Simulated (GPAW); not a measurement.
## Screening of a field by Bi2Te3 quintuple layer monolayer

Wanted: the out-of-plane polarisability of Bi2Te3 quintuple layer monolayer.

Method: GPAW, PAW setups; layer in a repeated cell with vacuum, relaxation of atoms and in-plane cell, in the first sound run; inputs show where later runs differ, in GPAW 26.7.0.

## Step 1: Starting point

The cell holds 5 atoms: 3 Te and 2 Bi. Its edges and angles: a = 4.440 Å, b = 4.440 Å, c = 25.200 Å, α = 90.0°, β = 90.0°, γ = 120.0°. Vacuum lies along c.

## Step 2: Relaxing the atoms

Forces are removed first; all later runs use this geometry.

run.py

```python
import json
import numpy as np
from ase import Atoms
from ase.filters import FrechetCellFilter
from ase.optimize import BFGS
from gpaw import GPAW, PW

slab = Atoms(
    ['Te', 'Bi', 'Te', 'Bi', 'Te'],
    positions=[
        [-0.00000, 2.56344, 9.00000],
        [2.22000, 1.28172, 10.65000],
        [0.00000, 0.00000, 12.60000],
        [-0.00000, 2.56344, 14.55000],
        [2.22000, 1.28172, 16.20000]],
    cell=[[4.44, 0.0, 0.0], [-2.22, 3.84515, 0.0], [0.0, 0.0, 25.2]],
    pbc=[True, True, True])

slab.calc = GPAW(mode=PW(600), xc='PBE', kpts={'size': (9, 9, 1), 'gamma': True},
                 occupations={'name': 'fermi-dirac', 'width': 0.05}, nbands='160%',
                 convergence={'density': 1e-05}, maxiter=200,
                 symmetry={'tolerance': 1e-3}, txt='slab.txt')
result = {}
# The in-plane cell is free; stress needs a cell that repeats along all three vectors
path = []
opt = BFGS(FrechetCellFilter(slab, mask=[1, 1, 0, 0, 0, 1]), maxstep=0.2)
opt.attach(lambda: path.append((slab.get_potential_energy(), slab.positions.tolist(), slab.get_forces().tolist())))
result['relaxed'] = bool(opt.run(fmax=0.02, steps=45))
result['path'] = path
result['cell'] = slab.cell.tolist()
print('in-plane lattice', slab.cell.cellpar().round(4)[[0, 1, 5]])
energy = slab.get_potential_energy()
fermi = slab.calc.get_fermi_level()
v = slab.calc.get_electrostatic_potential().mean((0, 1)) - fermi
n = slab.calc.get_pseudo_density().mean((0, 1))
L = slab.cell[2, 2]
z = np.arange(len(v)) * L / len(v)
low, high = slab.positions[:, 2].min(), slab.positions[:, 2].max()
below, above = np.interp([low - 6.8, high + 6.8], z, v)
slopes = [np.interp(x, z, np.gradient(v, z)) for x in (low - 6.8, high + 6.8)]
eps = np.array([[slab.calc.get_eigenvalues(k, s) for k in range(len(slab.calc.get_ibz_k_points()))]
                for s in range(slab.calc.get_number_of_spins())]) - fermi
top, bottom = eps[eps < 0].max(), eps[eps > 0].min()
dipole = slab.get_dipole_moment()[2]
print(f'energy {energy:.4f} eV, Fermi level {fermi:.4f} eV, dipole {dipole:.5f} e A')
print(f'potential 6.8 A off the faces, from the Fermi level: lower {below:.4f} eV, upper {above:.4f} eV')
print(f'slope of the potential there: lower {slopes[0]:.5f}, upper {slopes[1]:.5f} eV/A')
print(f'nearest levels on the mesh: {top:.4f} and {bottom:.4f} eV')
print('magnetic moment', round(slab.get_magnetic_moment(), 3))
result.update(energy=energy, fermi=fermi, dipole=dipole, below=below, above=above, slopes=slopes, edges=[top, bottom],
              z=z.tolist(), v=v.tolist(), n=n.tolist(), positions=slab.positions.tolist(),
              forces=slab.get_forces(apply_constraint=False).tolist(), moments=slab.get_magnetic_moments().tolist())
json.dump(result, open('result.json', 'w'))
```

Launch:

```sh
> OMP_NUM_THREADS=1 OPENBLAS_NUM_THREADS=1 python run.py
```

Log:

```text
Step          Energy          fmax
BFGS:    0      -20.037400        0.397850
BFGS:    1      -20.044160        0.355613
BFGS:    2      -20.074396        0.265006
BFGS:    3      -20.076951        0.259425
BFGS:    4      -20.085552        0.164367
BFGS:    5      -20.089821        0.169084
BFGS:    6      -20.092029        0.140362
BFGS:    7      -20.093337        0.115422
BFGS:    8      -20.095901        0.152623
BFGS:    9      -20.099989        0.163924
BFGS:   10      -20.104477        0.113425
BFGS:   11      -20.106476        0.037871
BFGS:   12      -20.106822        0.007988
in-plane lattice [  4.4219   4.4219 120.    ]
energy -20.1068 eV, Fermi level -0.6355 eV, dipole -0.00100 e A
potential 6.8 A off the faces, from the Fermi level: lower 4.9088 eV, upper 4.9088 eV
slope of the potential there: lower 0.00008, upper -0.00008 eV/A
nearest levels on the mesh: -0.5291 and 0.4001 eV
magnetic moment 0.0
```

Wall time 24 min (1 thread of Arm Neoverse V2, shared host); peak memory 0.68 GiB.

Numbers from this step:

```yaml
dipole_along_the_normal: -1.00e-3 e·Å
levels_nearest_the_fermi_level_on_the_mesh: -0.5291, 0.4001 eV from the Fermi level
```

The electrostatic potential energy of an electron (without an applied field's), less the Fermi level, planar mean oscillates, so the rows of the table below give means over windows of 2.01 Å about each position, cut where the curve ends. Its maxima inside the range that stand out by 2 % of the span (Å: eV): 9.6: -3.44, 11.6: -0.562, 13.6: -0.562, 15.6: -3.44. Its minima: 8.8: -11.9, 10.5: -12.7, 12.6: -11.7, 14.7: -12.7, 16.4: -11.9.

The electrostatic potential energy of an electron (without an applied field's), less the Fermi level, planar mean by z; means over each step:

```
z (Å)  electrostatic potential energy of an electron (without an applied field's), less the Fermi level, planar mean (eV)
 1.00                                                                                                                4.91
 3.01                                                                                                                4.91
 5.02                                                                                                                4.91
 7.03                                                                                                                4.05
 9.04                                                                                                               -6.43
11.05                                                                                                               -6.06
13.06                                                                                                               -5.43
15.07                                                                                                               -7.60
17.08                                                                                                               -2.58
19.09                                                                                                                4.84
21.10                                                                                                                4.91
23.11                                                                                                                4.91
```

The pseudo valence density, planar mean oscillates, so the rows of the table below give means over windows of 2.28 Å about each position, cut where the curve ends. Its maxima inside the range that stand out by 2 % of the span (Å: e/Å³): 8.2: 0.191, 10.5: 0.872, 12.1: 0.224, 13.1: 0.224, 14.7: 0.872, 17.0: 0.191. Its minima: 8.8: 0.0817, 11.6: 0.183, 12.6: 0.0786, 13.7: 0.183, 16.4: 0.0817.

Table of pseudo valence density, planar mean by z; means over each step:

```
z (Å)  pseudo valence density, planar mean (e/Å³)
 3.42                                      2.2e-6
 5.70                                     0.00121
 7.98                                      0.0969
10.26                                       0.429
12.54                                       0.179
14.82                                       0.428
17.10                                       0.108
19.38                                     0.00170
21.66                                      3.1e-6
```

The relaxation lowered the energy of the cell by 0.0694 eV (energies extrapolated to zero smearing; the optimiser's log prints free energies). The largest force left on a free atom is 0.0033 eV/Å.

## Step 3: Plane waves, PBE

With the geometry fixed, the planar mean of the potential gives the vacuum level on each side.

This step: GPAW, PAW setups; slab in vacuum (GPAW 26.7.0).

The cell differs from the one that the last finished run ended in (c 25.200 → 25.561 Å).

run.py: that of step 2 with these lines changed.

```diff
@@ -3,4 +3,2 @@
 from ase import Atoms
-from ase.filters import FrechetCellFilter
-from ase.optimize import BFGS
 from gpaw import GPAW, PW
@@ -10,23 +8,16 @@
     positions=[
-        [-0.00000, 2.56344, 9.00000],
-        [2.22000, 1.28172, 10.65000],
-        [0.00000, 0.00000, 12.60000],
-        [-0.00000, 2.56344, 14.55000],
-        [2.22000, 1.28172, 16.20000]],
-    cell=[[4.44, 0.0, 0.0], [-2.22, 3.84515, 0.0], [0.0, 0.0, 25.2]],
-    pbc=[True, True, True])
+        [-0.00000, 2.55298, 9.00000],
+        [2.21094, 1.27649, 10.71829],
+        [0.00000, -0.00000, 12.78066],
+        [-0.00000, 2.55298, 14.84303],
+        [2.21094, 1.27649, 16.56132]],
+    cell=[[4.42188, -0.0, 0.0], [-2.21094, 3.82946, 0.0], [0.0, 0.0, 25.5613]],
+    pbc=[True, True, False])
 
-slab.calc = GPAW(mode=PW(600), xc='PBE', kpts={'size': (9, 9, 1), 'gamma': True},
+slab.calc = GPAW(mode=PW(400), xc='PBE', kpts={'size': (9, 9, 1), 'gamma': True},
                  occupations={'name': 'fermi-dirac', 'width': 0.05}, nbands='160%',
                  convergence={'density': 1e-05}, maxiter=200,
+                 poissonsolver={'dipolelayer': 'xy'},
                  symmetry={'tolerance': 1e-3}, txt='slab.txt')
 result = {}
-# The in-plane cell is free; stress needs a cell that repeats along all three vectors
-path = []
-opt = BFGS(FrechetCellFilter(slab, mask=[1, 1, 0, 0, 0, 1]), maxstep=0.2)
-opt.attach(lambda: path.append((slab.get_potential_energy(), slab.positions.tolist(), slab.get_forces().tolist())))
-result['relaxed'] = bool(opt.run(fmax=0.02, steps=45))
-result['path'] = path
-result['cell'] = slab.cell.tolist()
-print('in-plane lattice', slab.cell.cellpar().round(4)[[0, 1, 5]])
 energy = slab.get_potential_energy()
```

Log:

```text
energy -19.9888 eV, Fermi level -0.6951 eV, dipole -0.00065 e A
potential 6.8 A off the faces, from the Fermi level: lower 4.9108 eV, upper 4.9064 eV
slope of the potential there: lower 0.00007, upper -0.00007 eV/A
nearest levels on the mesh: -0.5293 and 0.4004 eV
magnetic moment 0.0
```

Run time: 66 s. Hardware: 1 thread; peak memory 0.3 GiB.

Numbers from this step:

```yaml
dipole_along_the_normal: -6.53e-4 e·Å
levels_nearest_the_fermi_level_on_the_mesh: -0.5293, 0.4004 eV from the Fermi level
upper_work_function: 4.906 eV
lower_work_function: 4.911 eV
upper_ionisation_energy: 5.436 eV
```

The electrostatic potential energy of an electron (without an applied field's), less the Fermi level, planar mean oscillates, so the rows of the table below give means over windows of 2.02 Å about each position, cut where the curve ends. Its maxima inside the range that stand out by 2 % of the span (Å: eV): 9.8: -3.45, 11.8: -0.567, 13.7: -0.568, 15.8: -3.45. Its minima: 9.1: -11.9, 10.8: -12.6, 12.8: -11.7, 14.8: -12.6, 16.5: -11.9.

Table of electrostatic potential energy of an electron (without an applied field's), less the Fermi level, planar mean by z; means over each step:

z (Å), electrostatic potential energy of an electron (without an applied field's), less the Fermi level, planar mean (eV) and a bar from the least value:
```
     1.01        4.9 ##############################
     3.03        4.9 ##############################
     5.05        4.9 ##############################
     7.07        4.3 #############################
     9.09       -5.9 ###
    11.11       -6.2 ###
    13.13       -5.4 #####
    15.15       -7.3 
    17.17       -3.2 ##########
    19.19        4.8 ##############################
    21.21        4.9 ##############################
    23.23        4.9 ##############################
    25.25        4.9 ##############################
```

The pseudo valence density, planar mean oscillates, so the rows of the table below give means over windows of 2.13 Å about each position, cut where the curve ends. Its maxima inside the range that stand out by 2 % of the span (Å: e/Å³): 8.5: 0.196, 10.7: 0.859, 12.1: 0.219, 13.4: 0.219, 14.9: 0.859, 17.0: 0.196. Its minima: 8.9: 0.0795, 11.7: 0.184, 12.8: 0.0786, 13.8: 0.184, 16.6: 0.0795.

The pseudo valence density, planar mean by z; means over each step:

z (Å), pseudo valence density, planar mean (e/Å³) and a bar:
```
     3.19      0.000 
     5.32      0.000 
     7.46      0.056 #####
     9.58      0.290 ###########################
    11.71      0.319 ##############################
    13.84      0.319 ##############################
    15.97      0.290 ###########################
    18.11      0.056 #####
    20.23      0.000 
    22.36      0.000
```

The layer is gapped, so the Fermi level lies somewhere inside the gap, set by smearing and numerics, and these work functions are no property of the material; the band edges below the vacuum level are. The potential is flat to 6.9e-5 eV/Å where it is read, so the vacuum is wide enough.

## Step 4: In a field

A uniform field along the normal polarises the slab; the atoms stay fixed, so this is the electronic response alone.

run.py: that of step 3 with these lines changed.

```diff
@@ -4,2 +4,3 @@
 from gpaw import GPAW, PW
+from gpaw.external import ConstantElectricField
 
@@ -20,2 +21,3 @@
                  poissonsolver={'dipolelayer': 'xy'},
+                 external=ConstantElectricField(-0.2, [0, 0, 1]),
                  symmetry={'tolerance': 1e-3}, txt='slab.txt')
```

Log:

```text
energy -20.0074 eV, Fermi level -0.6969 eV, dipole -0.18573 e A
potential 6.8 A off the faces, from the Fermi level: lower 3.9195 eV, upper 5.9043 eV
slope of the potential there: lower 0.00008, upper -0.00006 eV/A
nearest levels on the mesh: -0.5285 and 0.4000 eV
magnetic moment 0.0
```

Elapsed: 4.3 min, on 1 thread; peak memory 0.52 GiB.

This step gave:

```
dipole along the normal                                         : -0.1857 e·Å
levels nearest the Fermi level on the mesh                      : -0.5285, 0.4000 eV from the Fermi level
potential below the slab, the applied field's own ramp left out : 3.920 eV from the Fermi level
potential above the slab, the applied field's own ramp left out : 5.904 eV from the Fermi level
```

Electrostatic potential energy of an electron (without an applied field's), less the Fermi level, planar mean against z:

```
z (Å)  electrostatic potential energy of an electron (without an applied field's), less the Fermi level, planar mean (eV)
  0.0                                                                                                                4.91
  0.5                                                                                                                3.92
  1.0                                                                                                                3.92
  1.5                                                                                                                3.92
  2.0                                                                                                                3.92
  2.5                                                                                                                3.92
  3.0                                                                                                                3.92
  3.5                                                                                                                3.92
  4.0                                                                                                                3.92
  4.5                                                                                                                3.92
  5.0                                                                                                                3.92
  5.5                                                                                                                3.92
  6.0                                                                                                                3.91
  6.5                                                                                                                3.88
  7.0                                                                                                                3.77
  7.5                                                                                                                3.29
  8.0                                                                                                                1.40
  8.5                                                                                                               -4.97
  9.0                                                                                                               -12.5
  9.5                                                                                                               -6.62
 10.0                                                                                                               -4.59
 10.5                                                                                                               -11.5
 11.0                                                                                                               -10.2
 11.5                                                                                                               -2.16
 12.0                                                                                                               -1.52
 12.5                                                                                                               -8.77
 13.0                                                                                                               -9.72
 13.5                                                                                                               -1.73
 14.0                                                                                                               -1.19
 14.5                                                                                                               -8.42
 15.0                                                                                                               -11.4
 15.5                                                                                                               -4.08
 16.0                                                                                                               -4.54
 16.5                                                                                                               -11.1
 17.0                                                                                                               -4.54
 17.5                                                                                                                2.72
 18.0                                                                                                                5.08
 18.5                                                                                                                5.69
 19.0                                                                                                                5.85
 19.5                                                                                                                5.89
 20.0                                                                                                                5.90
 20.5                                                                                                                5.90
 21.0                                                                                                                5.90
 21.5                                                                                                                5.90
 22.0                                                                                                                5.90
 22.5                                                                                                                5.90
 23.0                                                                                                                5.90
 23.5                                                                                                                5.90
 24.0                                                                                                                5.90
 24.5                                                                                                                5.90
 25.0                                                                                                                5.90
```

The dipole is now -0.186 e Å, against -6.5e-4 in the run without a field.

(Part 1 of 3 ends here.)

[Logs are printed without paths, hosts, clocks, repeated set-up lines and the standing remarks that a program may print on its own settings, such as how far it seeks lower states.]

[Hosts, paths, dates, database ids (printed as entryN), source tags and the programs' standing remarks are cut or masked in the printed files.]
